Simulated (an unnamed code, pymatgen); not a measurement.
# TiBi₃C: calculated diffraction lines

```
sample
1.0
    4.8535658000     0.0000000000     0.0000000000
    0.0000000000     4.8535658000     0.0000000000
    0.0000000000     0.0000000000     4.8535658000
Bi Ti C
3 1 1
Direct
0.50000000 0.00000000 0.50000000
0.00000000 0.50000000 0.50000000
0.50000000 0.50000000 0.00000000
0.00000000 0.00000000 0.00000000
0.50000000 0.50000000 0.50000000
```

The structure is made up (other elements in a known structure type) and was relaxed with DFT (PBEsol) in that symmetry; it need not be stable.

Q: Which lines appear with X-rays of λ = 0.9626 Å between 2° and 60°, and how strong are they (lines of intensity 2 or more; isotropic B of 0.54 Å² (Bi), 1.05 Å² (Ti) and 1.49 Å² (C))?

| 2θ (°) | d (Å) | I | hkl |
| --- | --- | --- | --- |
| 11.382 | 4.8536 | 18.6 | 100 |
| 16.123 | 3.4320 | 12.3 | 110 |
| 19.780 | 2.8022 | 100.0 | 111 |
| 22.878 | 2.4268 | 54.5 | 200 |
| 25.622 | 2.1706 | 10.3 | 210 |
| 28.116 | 1.9815 | 6.4 | 211 |
| 32.578 | 1.7160 | 39.4 | 220 |
| 34.614 | 1.6179 | 5.4 | 221, 300 |
| 36.551 | 1.5348 | 3.1 | 310 |
| 38.403 | 1.4634 | 44.9 | 311 |
| 40.182 | 1.4011 | 13.4 | 222 |
| 41.899 | 1.3461 | 2.4 | 320 |
| 43.559 | 1.2972 | 3.6 | 321 |
| 46.739 | 1.2134 | 6.0 | 400 |
| 48.267 | 1.1772 | 3.0 | 410, 322 |
| 51.220 | 1.1135 | 16.7 | 331 |
| 52.652 | 1.0853 | 15.6 | 420 |
| 54.056 | 1.0591 | 2.1 | 421 |
| 58.130 | 0.9907 | 10.8 | 422 |

The strongest lines are 111 at 19.78°, 200 at 22.88° and 311 at 38.40°. These are simulated lines (pymatgen; kinematic powder X-ray diffraction, neutral independent atoms without anomalous dispersion, Lorentz-polarisation factor of an unpolarised beam without monochromator).

Intensity goes as |F|² × multiplicity × Lorentz-polarisation factor, with F = Σ f exp(−B s²) × Σ exp 2πi(hx + ky + lz) over the elements, s = sin θ/λ (f in electrons):

| hkl | s (Å⁻¹) | Bi: f·T × phase sum | Ti: f·T × phase sum | C: f·T × phase sum | abs F | m | LP | I |
| --- | --- | --- | --- | --- | --- | --- | --- | --- |
| 111 | 0.178 | 70.78 × (3.00) | 16.18 × (1.00) | 3.69 × (-1.00) | 224.8 | 8 | 64.9 | 100.0 |
| 400 | 0.412 | 50.04 × (3.00) | 8.96 × (1.00) | 1.48 × (1.00) | 160.5 | 6 | 10.2 | 6.0 |
| 200 | 0.206 | 68.16 × (3.00) | 15.16 × (1.00) | 3.27 × (1.00) | 222.9 | 6 | 48.0 | 54.5 |

For 111, |F| is 97 % of what all atoms in phase would give; for 400 it is 100 %.

Q: Which lines appear with neutrons of λ = 1.594 Å between 0° and 115°, and how strong are they (lines of intensity 0.1 or more; isotropic B of 0.55 Å² (Bi), 0.69 Å² (Ti) and 0.83 Å² (C))?

| 2θ (°) | d (Å) | I | hkl |
| --- | --- | --- | --- |
| 18.903 | 4.8536 | 100.0 | 100 |
| 26.856 | 3.4320 | 8.3 | 110 |
| 33.048 | 2.8022 | 31.4 | 111 |
| 38.346 | 2.4268 | 60.3 | 200 |
| 43.084 | 2.1706 | 80.1 | 210 |
| 47.435 | 1.9815 | 5.7 | 211 |
| 55.350 | 1.7160 | 61.1 | 220 |
| 59.027 | 1.6179 | 56.1 | 221, 300 |
| 62.567 | 1.5348 | 3.6 | 310 |
| 65.997 | 1.4634 | 27.4 | 311 |
| 69.338 | 1.4011 | 27.8 | 222 |
| 72.607 | 1.3461 | 31.7 | 320 |
| 75.819 | 1.2972 | 5.4 | 321 |
| 82.118 | 1.2134 | 16.2 | 400 |
| 85.227 | 1.1772 | 50.2 | 322, 410 |
| 88.322 | 1.1440 | 3.4 | 411, 330 |
| 91.413 | 1.1135 | 17.8 | 331 |
| 94.507 | 1.0853 | 54.8 | 420 |
| 97.615 | 1.0591 | 42.9 | 421 |
| 100.745 | 1.0348 | 2.0 | 332 |
| 107.116 | 0.9907 | 49.6 | 422 |
| 110.379 | 0.9707 | 24.5 | 430, 500 |
| 113.713 | 0.9519 | 5.8 | 431, 510 |

The strongest lines are 100 at 18.90°, 210 at 43.08° and 220 at 55.35°. These are simulated lines (pymatgen; kinematic powder neutron diffraction, constant wavelength, bound coherent scattering lengths of natural elements, Lorentz factor 1/(sin² θ cos θ), nuclear scattering alone).

Scattering powers: Bi Z = 83, b = 8.532 fm, Ti Z = 22, b = -3.438 fm and C Z = 6, b = 6.646 fm. Ti scatters neutrons with a negative length.

What the underlying runs cost (TiBi3C), all on 4 threads of Arm Neoverse V2, shared host:

| program | run | level | atoms | k-mesh | cutoff | wall time |
| --- | --- | --- | --- | --- | --- | --- |
| pymatgen | X-ray powder pattern | – | – | – | – | 1.5 s |
| pymatgen | neutron powder pattern | – | – | – | – | 1.4 s |
| unnamed code | cell relaxation | PBEsol | 5 | 6×6×6 | 420 eV | 6 s |

[Logs are printed without paths, hosts, clocks, repeated set-up lines and the standing remarks that a program may print on its own settings, such as how far it seeks lower states.]

[A formula made up here can match a known compound.]
